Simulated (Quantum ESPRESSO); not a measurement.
# Band extrema and thermoelectric coefficients of LuSb (invented, zincblende type), part 5 of 6

How do electrons and holes move in LuSb (invented, zincblende type)? Find the band edges, their curvature and the transport coefficients against doping.

Quantum ESPRESSO 7.5; DFT PBEsol, scalar-relativistic, plane waves, PseudoDojo stringent norm-conserving pseudopotentials.

So far, gap on the ground-state mesh (eV): step 2 (a first look on a coarse mesh) 1.33; step 3 (relaxation) 1.45. The relaxed cell has a = 6.748 Å (conventional setting).

**7. Effective masses**

Central differences along 13 directions give the curvature at each extremum. Two step lengths are used, which the caption names.

The input, bands.in:

```
&CONTROL
  verbosity = 'high'
  calculation = 'bands'
  prefix      = 'x'
  outdir      = './tmp'
  pseudo_dir  = './pseudo'
/
&SYSTEM
  nbnd = 32
  ibrav       = 0
  nat         = 2
  ntyp        = 2
  ecutwfc     = 100.0
  occupations = 'fixed'
/
&ELECTRONS
  diago_full_acc = .true.
  diago_thr_init = 1.0d-9
  conv_thr         = 1.0d-12
  mixing_beta      = 0.7
  electron_maxstep = 100
/
ATOMIC_SPECIES
 Lu    174.9668  Lu.upf
 Sb    121.7600  Sb.upf
CELL_PARAMETERS angstrom
     0.000000000    3.374070134    3.374070134
     3.374070134    0.000000000    3.374070134
     3.374070134    3.374070134    0.000000000
ATOMIC_POSITIONS crystal
 Lu     0.000000000   0.000000000   0.000000000
 Sb     0.250000000   0.250000000   0.250000000
K_POINTS crystal
 106
   0.000000000 -0.500000000 -0.500000000 1
   0.000000000 -0.478520002 -0.478520002 1
   0.021479998 -0.500000000 -0.478520002 1
   0.021479998 -0.478520002 -0.500000000 1
   0.015188652 -0.484811348 -0.469622696 1
  -0.015188652 -0.484811348 -0.500000000 1
   0.015188652 -0.469622696 -0.484811348 1
  -0.015188652 -0.500000000 -0.484811348 1
      [... 98 more points cut here ...]
```

On the command line:

```
$ OMP_NUM_THREADS=1 mpirun -n 4 pw.x -nk 4 -in bands.in > bands.out
```

The log of the run:

```text
[banner, memory and clock lines left out]
Program PWSCF v.7.5

     Atomic positions and unit cell read from directory:
     ./tmp/x.save/

     Message from routine setup:
     using ibrav=0 with symmetry is DISCOURAGED, use correct ibrav instead

     G-vector sticks info

     bravais-lattice index     =            0
     lattice parameter (alat)  =       9.0171  a.u.
     unit-cell volume          =     518.4286 (a.u.)^3
     number of atoms/cell      =            2
     number of atomic types    =            2
     number of electrons       =        48.00
     number of Kohn-Sham states=           32
     kinetic-energy cutoff     =     100.0000  Ry
     charge density cutoff     =     400.0000  Ry
     Exchange-correlation= PBESOL
                           (   1   4  10   8   0   0   0)

     celldm(1)=   9.017123  celldm(2)=   0.000000  celldm(3)=   0.000000
     celldm(4)=   0.000000  celldm(5)=   0.000000  celldm(6)=   0.000000

     crystal axes: (cart. coord. in units of alat)
               a(1) = (   0.000000   0.707107   0.707107 )
               a(2) = (   0.707107   0.000000   0.707107 )
               a(3) = (   0.707107   0.707107   0.000000 )

     reciprocal axes: (cart. coord. in units 2 pi/alat)
               b(1) = ( -0.707107  0.707107  0.707107 )
               b(2) = (  0.707107 -0.707107  0.707107 )
               b(3) = (  0.707107  0.707107 -0.707107 )

     PseudoPot. # 1 for Lu read from file:
     ./pseudo/Lu.upf
     Pseudo is Norm-conserving + core correction, Zval = 25.0
     Using radial grid of 2008 points,  8 beta functions with:
                l(1) =   0
                l(2) =   0
                l(3) =   1
                l(4) =   1
                l(5) =   2
                l(6) =   2
                l(7) =   3
                l(8) =   3

     PseudoPot. # 2 for Sb read from file:
     ./pseudo/Sb.upf
     Pseudo is Norm-conserving + core correction, Zval = 23.0
     Using radial grid of 1434 points,  6 beta functions with:
                l(1) =   0
                l(2) =   0
                l(3) =   1
                l(4) =   1
                l(5) =   2
                l(6) =   2

     atomic species   valence    mass     pseudopotential
     Lu               25.00   174.96680     Lu( 1.00)
     Sb               23.00   121.76000     Sb( 1.00)

     24 Sym. Ops. (no inversion) found

   Cartesian axes

     site n.     atom                  positions (alat units)
         1        Lu     tau(   1) = (   0.0000000   0.0000000   0.0000000  )
         2        Sb     tau(   2) = (   0.3535534   0.3535534   0.3535534  )

   Crystallographic axes

     site n.     atom                  positions (cryst. coord.)
         1        Lu     tau(   1) = (  0.0000000  0.0000000  0.0000000  )
         2        Sb     tau(   2) = (  0.2500000  0.2500000  0.2500000  )

     number of k points=   106
                       cart. coord. in units 2pi/alat
        k(    1) = (  -0.7071068   0.0000000   0.0000000), wk =   0.0188679
        k(    2) = (  -0.6767295  -0.0000000   0.0000000), wk =   0.0188679
        k(    3) = (  -0.7071068   0.0303773   0.0000000), wk =   0.0188679
        k(    4) = (  -0.7071068   0.0000000   0.0303773), wk =   0.0188679
        k(    5) = (  -0.6856268   0.0214800   0.0000000), wk =   0.0188679
        k(    6) = (  -0.6856268  -0.0214800   0.0000000), wk =   0.0188679
        [...]

                       cryst. coord.
        k(    1) = (   0.0000000  -0.5000000  -0.5000000), wk =   0.0188679
        k(    2) = (   0.0000000  -0.4785200  -0.4785200), wk =   0.0188679
        k(    3) = (   0.0214800  -0.5000000  -0.4785200), wk =   0.0188679
        k(    4) = (   0.0214800  -0.4785200  -0.5000000), wk =   0.0188679
        k(    5) = (   0.0151887  -0.4848113  -0.4696227), wk =   0.0188679
        k(    6) = (  -0.0151887  -0.4848113  -0.5000000), wk =   0.0188679
        [...]

     Dense  grid:    70049 G-vectors     FFT dimensions: (  60,  60,  60)

     Dynamical RAM for                 wfc:       4.27 MB

     Dynamical RAM for     wfc (w. buffer):       4.27 MB

     Dynamical RAM for           str. fact:       2.14 MB

     Dynamical RAM for           local pot:       0.00 MB

     Dynamical RAM for          nlocal pot:       6.68 MB

     Dynamical RAM for                qrad:       7.71 MB

     Dynamical RAM for          rho,v,vnew:       8.15 MB

     Dynamical RAM for           G-vectors:       4.54 MB

     Dynamical RAM for          h,s,v(r/c):       0.19 MB

     Dynamical RAM for          <psi|beta>:       0.02 MB

     Dynamical RAM for                 psi:       8.55 MB

     Dynamical RAM for                hpsi:       8.55 MB

     Dynamical RAM for      wfcinit/wfcrot:       8.57 MB

     The potential is recalculated from file :
     ./tmp/x.save/charge-density

     Starting wfcs are   30 randomized atomic wfcs +    2 random wfcs

     Band Structure Calculation
     Davidson diagonalization with overlap

     Computing kpt #:     1  of    27 on this pool

     Computing kpt #:     2  of    27 on this pool

     Computing kpt #:     3  of    27 on this pool

     Computing kpt #:     4  of    27 on this pool

     Computing kpt #:     5  of    27 on this pool

     Computing kpt #:     6  of    27 on this pool

     Computing kpt #:     7  of    27 on this pool

     Computing kpt #:     8  of    27 on this pool

     Computing kpt #:     9  of    27 on this pool

     Computing kpt #:    10  of    27 on this pool

     Computing kpt #:    11  of    27 on this pool

     Computing kpt #:    12  of    27 on this pool

     Computing kpt #:    13  of    27 on this pool

     Computing kpt #:    14  of    27 on this pool

     Computing kpt #:    15  of    27 on this pool

     Computing kpt #:    16  of    27 on this pool

[...]
Computing kpt #:    20  of    27 on this pool

     Computing kpt #:    21  of    27 on this pool

     Computing kpt #:    22  of    27 on this pool

     Computing kpt #:    23  of    27 on this pool

     Computing kpt #:    24  of    27 on this pool

     Computing kpt #:    25  of    27 on this pool

     Computing kpt #:    26  of    27 on this pool

     Computing kpt #:    27  of    27 on this pool

     ethr =  1.00E-09,  avg # of iterations = 28.0

     End of band structure calculation

          k =-0.7071 0.0000 0.0000 (  8744 PWs)   bands (ev):

  -133.7051 -86.7240 -86.7240 -86.7240 -47.8448 -18.7225 -18.7225 -18.6314
   -18.6140 -18.5927 -18.4492 -18.3618 -18.3618   0.7376   3.5746   3.5746
     3.5834   3.5834   3.5847   3.5852   3.5913   5.7061   8.0261   8.0261
     9.4797  10.4629  11.9307  12.0665  12.0665  15.8888  16.1745  18.0855

          k =-0.6767-0.0000 0.0000 (  8760 PWs)   bands (ev):

  -133.7051 -86.7240 -86.7240 -86.7240 -47.8448 -18.7228 -18.7228 -18.6338
   -18.6126 -18.5927 -18.4481 -18.3614 -18.3614   0.7319   3.5745   3.5745
     3.5835   3.5835   3.5837   3.5853   3.5926   5.7116   8.0232   8.0232
     9.4845  10.4801  11.9268  12.0767  12.0767  15.8527  16.1693  18.0887

          k =-0.7071 0.0304 0.0000 (  8756 PWs)   bands (ev):

  -133.7051 -86.7240 -86.7240 -86.7240 -47.8448 -18.7227 -18.7225 -18.6309
   -18.6140 -18.5927 -18.4496 -18.3618 -18.3616   0.7375   3.5746   3.5746
     3.5825   3.5834   3.5852   3.5857   3.5913   5.7123   8.0052   8.0227
     9.4849  10.4795  11.9048  12.0692  12.1011  15.8897  16.1703  18.0575

          k =-0.7071 0.0000 0.0304 (  8756 PWs)   bands (ev):

  -133.7051 -86.7240 -86.7240 -86.7240 -47.8448 -18.7227 -18.7225 -18.6309
   -18.6140 -18.5927 -18.4496 -18.3618 -18.3616   0.7375   3.5746   3.5746
     3.5825   3.5834   3.5852   3.5857   3.5913   5.7123   8.0052   8.0227
     9.4849  10.4795  11.9048  12.0692  12.1011  15.8897  16.1703  18.0575

     [... levels at further points cut ...]
          k =-0.6720-0.0351-0.0351 (  8771 PWs)   bands (ev):

  -133.7051 -86.7240 -86.7240 -86.7240 -47.8448 -18.7234 -18.7231 -18.6333
   -18.6121 -18.5927 -18.4489 -18.3613 -18.3608   0.7301   3.5745   3.5745
     3.5813   3.5835   3.5853   3.5855   3.5930   5.7297   7.9619   8.0204
     9.5009  10.5263  11.8708  12.1083  12.1369  15.8429  16.1554  18.0124

     XML data file, pseudopotentials, collected wavefunctions
```

Run time: 60 s. Hardware: 4 MPI ranks of Arm Neoverse V1, shared host; peak memory 0.09 GiB.

Numbers from this step:

```
gap                             : 1.454 eV
least direct gap at the extrema : 1.454 eV
```

Principal masses from central differences at 0.008 and 0.03 1/Å; none where several bands meet, where no mass tensor could be fitted or where the gap at the point is too small for a parabola; 0.04 and 0.08 1/Å away from Γ, extrapolated to zero step, since the plane-wave count jumps with k. Band extrema:

```
      band  point  k1   k2   k3  valleys in the zone  degeneracy  E - E_VBM (eV)  direct gap there (eV)  m1 (m_e)  m2 (m_e)  m3 (m_e)  DOS mass of one valley (m_e)  conductivity mass (m_e)  non-parabolicity (1/eV)
conduction      X   0  0.5  0.5                    3           1           1.454                  1.454      1.18      1.18      1.28                          1.21                     1.21                        -
   valence      X   0  0.5  0.5                    3           2               0                  1.454         -         -         -                             -                        -                        -
```

Cartesian directions of the cell. Directional masses, by row:

```
      band  point  branch from the edge  offset from the edge (eV)  m along 100 (m_e)  m along 010 (m_e)  m along 001 (m_e)  m along 110 (m_e)  m along 101 (m_e)  m along 011 (m_e)  m along 111 (m_e)
conduction      X                     1                          0               1.28               1.18               1.18               1.22               1.22               1.18               1.21
   valence      X                     1                          0               2.13               1.81               1.81               1.96               1.96               8.43               4.25
   valence      X                     2                          0               2.13               0.29               0.29               0.51               0.51              0.258              0.364
```

The band alignment (eV, zero at the valence-band maximum):

```
              energy (eV)
conduction X         1.45
   valence X         0.00
   valence X         0.00
```

The refined gap is 1.454 eV, within a few meV of the value on the ground-state mesh. Spin–orbit coupling is left out, and with these heavy atoms it can move the edges and change the masses.

(Part 5 of 6 ends here.)

[Launcher and loader lines and one remark on files are left out of these logs.]

[Logs are printed without paths, hosts, clocks, repeated set-up lines and the standing remarks that a program may print on its own settings, such as how far it seeks lower states.]

[Hosts, paths, dates, database ids (printed as entryN), source tags and the programs' standing remarks are cut or masked in the printed files.]
